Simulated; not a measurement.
Entries from a set of simulations; values are calculated unless marked as measured.

## Rh wire along [111], 19 atoms a period: bands along the axis

The cell holds 19 atoms: 19 Rh. Its edges and angles: a = 12.216 Å, b = 13.054 Å, c = 6.410 Å, α = 90.0°, β = 90.0°, γ = 90.0°. Vacuum lies along a and b. The structure's axis is c.

| Property | Result |
| --- | --- |
| method | DFT PBE, plane waves, PAW; relaxation of a wire's period; PAW set soft_1 (and 1 further level or step) |
| program | unnamed code |
| settings of one run | cutoff 420 eV, 1×1×13 k-mesh, Fermi-Dirac occupations, smearing width 0.05 eV, PAW set soft 1 |
| cost | 2 runs, 8.9 min in all on 4 threads of Arm Neoverse V1, shared host (the runs of this entry) |
| notes | Values taken over the cell’s volume include its vacuum. |
| cell length, PBE | 6.410 Å |
| ballistic conductance by band crossings, a lower bound, PBE | 2 G₀ |

Under PBE the cell's length is 6.41 Å, and the bands cross the Fermi level 2 times between Γ and Z, which gives a perfect wire at least 2 G₀ (opposite crossings within one step of the path cancel in such a count). No spin was allowed, though thin wires with open d shells can turn magnetic.

[Hosts, paths, dates, database ids (printed as entryN), source tags and the programs' standing remarks are cut or masked in the printed files.]
